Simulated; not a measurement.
# Twisted fluorographene bilayer, 38.21° (56 atoms): taking the cell apart: runs compared

How much energy holds the two parts of twisted fluorographene bilayer, 38.21° (56 atoms) together, how does it fall off with distance, and how much does it hang on the functional?

Computed with an electronic-structure code: Kohn-Sham DFT, revPBE+D4, PAW (set soft_2), plane waves.

### Step 1. The cell as built

The cell holds 56 atoms: 28 C and 28 F. Cell: a = 6.879 Å, b = 6.879 Å, c = 25.140 Å, α = 90.0°, β = 90.0°, γ = 120.0°. It derives from CF (fluorographene). Fluorographene (a = 2.6 Å) under fluorographene (a = 2.6 Å), bilayer, commensurate cell of 7 unit cells a layer, twist 38.21 deg; facing planes 2.66 Å apart; 16 Å of vacuum; layers as built, displaced by a Gaussian of 0.01 Å. Regions: layer 1, 28 atoms (14 C and 14 F); layer 2, 28 atoms (14 C and 14 F). Vacuum lies along c.

Limits known from the start: The cell is under 6 Å thick along two periodic directions, so every atom has periodic images of itself close by, which move with it and show among its neighbours and in g(r).

### Step 2. The reference run

The reference is a single point at the end of the relaxation.

The parts (lower: layer 1 and upper: layer 2) keep their atoms where they stand in it, and shifted cells move the upper part rigidly.

Its input, with most atom lines left out:

```yaml
crystal:
  lattice:
    - [6.879, 0.0, 0.0]
    - [-3.4395, 5.95739, 0.0]
    - [0.0, 0.0, 25.14]
  atoms:
    - { symbol: C, position: [0.19028, 0.23782, 0.38949] }
    - { symbol: C, position: [0.23791, 0.04737, 0.3699] }
    - { symbol: F, position: [0.19044, 0.23778, 0.44413] }
    - { symbol: F, position: [0.23791, 0.04727, 0.31524] }
    - { symbol: C, position: [0.33308, 0.66637, 0.38945] }
    - { symbol: C, position: [0.38074, 0.47592, 0.36987] }
    - { symbol: F, position: [0.33296, 0.6662, 0.44408] }
    [... atom lines 8 to 56 left out ...]
kpoints:
  mp_grid: { grid: [3, 3, 1] }
hamiltonian:
  xc: revpbe
  dispersion: d4
scf:
  occupations: { method: fixed }
output:
  forces: true
  populations: true
  dos:
    method: { smearing: { sigma: 0.08 } }
    de: 0.1
    projected:
      site_lists:
        C: [C]
        F: [F]
        layer_1: [0, 1, 2, 3, 4, 5, 6, 7, 8, 9, 10, 11, 12, 13, 14, 15, 16, 17, 18, 19, 20, 21, 22, 23, 24, 25, 26, 27]
        layer_2: [28, 29, 30, 31, 32, 33, 34, 35, 36, 37, 38, 39, 40, 41, 42, 43, 44, 45, 46, 47, 48, 49, 50, 51, 52, 53, 54, 55]
  eigenvalues: true
  write_density: true
  write_potential: true
  volumetric_format: npy
  elf: true
```

| Item | Value |
| --- | --- |
| free energy per atom | -530.5245 eV/atom |
| r.m.s. force component | 0.00389 eV/Å |

Filled and empty levels are parted by 3.16 eV on the run's k-points; the mesh holds the band edges only if they fold onto it, so the gap at this level can be narrower or closed, while semilocal functionals tend to narrow gaps against experiment.

### Step 3. The runs

Each row is one run, on 4 threads of Arm Neoverse V1, shared host. The free energy is the program's total, comparable only between runs with the same functional, potentials and atoms, or as a whole against its parts.

| run | atoms | outcome | ionic steps, all passes | free energy (eV) | time | host memory (GiB) |
| --- | --- | --- | --- | --- | --- | --- |
| Single point at the start | 56 | converged | - | -29709.117 | 39 s | 3.5 |
| Relaxation | 56 | converged | 4 | -29709.371 | 97 s | 3.5 |
| Single point at the relaxed geometry | 56 | converged | - | -29709.371 | 69 s | 4.1 |
| The lower part alone | 28 | converged | - | -14854.509 | 28 s | 2.2 |
| The upper part alone | 28 | converged | - | -14854.509 | 24 s | 2.2 |
| Upper part moved by +0.3 Å | 56 | converged | - | -29709.343 | 37 s | 3.8 |
| Upper part moved by -0.3 Å | 56 | converged | - | -29709.270 | 36 s | 3.8 |
| Upper part moved by +0.8 Å | 56 | converged | - | -29709.250 | 36 s | 3.8 |
| Upper part moved by +1.6 Å | 56 | converged | - | -29709.143 | 36 s | 3.8 |
| Upper part moved by +3 Å | 56 | converged | - | -29709.071 | 39 s | 3.8 |
| Whole cell, PBE+D4 | 56 | converged | - | -29633.681 | 32 s | 3.4 |
| Lower part, PBE+D4 | 28 | converged | - | -14816.673 | 13 s | 2.1 |
| Upper part, PBE+D4 | 28 | converged | - | -14816.673 | 13 s | 2.1 |

In some runs the program notes that the exchange-correlation potential is rough where the density is thin.

### Step 4. Interaction energy

Whole cell less its two parts, each frozen at the geometry of the whole and solved in the same cell with the same functional, so that energy zeros cancel. The upper part is 'layer 2' and the lower part 'layer 1'. The nearest atoms of the two parts stand 2.83 Å apart. The face is 40.98 Å².

| functional | interaction energy (eV) | of it, the added dispersion term (eV) | per area (meV/Å²) | per area (J/m²) | per atom of the upper part (meV) |
| --- | --- | --- | --- | --- | --- |
| revPBE+D4 | -0.353 | -0.498 | -8.6 | -0.14 | -12.6 |
| PBE+D4 | -0.336 | -0.346 | -8.2 | -0.13 | -12.0 |

### Step 5. Energy against separation

The upper part is moved rigidly along the normal from its place in the reference.

| shift (Å) | energy change (eV) | per area (meV/Å²) | share of the binding lost (%) | gap (eV) |
| --- | --- | --- | --- | --- |
| -0.3 | 0.101 | 2.47 | - | 3.15 |
| +0.0 | 0.000 | 0.00 | - | 3.16 |
| +0.3 | 0.028 | 0.68 | 8 | 3.18 |
| +0.8 | 0.121 | 2.96 | 34 | 3.19 |
| +1.6 | 0.228 | 5.56 | 65 | 3.22 |
| +3.0 | 0.301 | 7.33 | 85 | 3.24 |

### Step 6. Levels of whole and parts

| cell | gap (eV) | vacuum level at the upper face, over the highest filled level, or over E_F where no gap is given (eV) | moment (μB) |
| --- | --- | --- | --- |
| whole | 3.16 | 7.58 | no spin |
| lower part | 3.26 | 7.57 | no spin |
| upper part | 3.26 | 7.57 | no spin |

### Step 7. What came out

The parts bind with 8.6 meV/Å² (0.353 eV for the cell) at the level revPBE+D4. The added dispersion term contributes -0.498 eV, the functional itself 0.145 eV. At this one geometry the functionals range from -8.6 (revPBE+D4) to -8.2 meV/Å² (PBE+D4). The curvature over ±0.3 Å is 0.56×10²⁰ N/m³, and the energy rises faster on the near side. At +3.0 Å, 85 % of the binding is lost; the shift also narrows the vacuum to the periodic image. On the run's k-points the gap of the whole, 3.16 eV, lies 0.092 eV under the smaller of the parts'.

**Limits.** The parts are frozen, so the energy of their deformation isn't counted. No correction is made for dipoles across the vacuum, and the parts also feel their periodic images through it.

The DFT runs together took 8.3 min of wall time.

[Logs are printed without paths, hosts, clocks, repeated set-up lines and the standing remarks that a program may print on its own settings, such as how far it seeks lower states.]

[Hosts, paths, dates, database ids (printed as entryN), source tags and the programs' standing remarks are cut or masked in the printed files.]
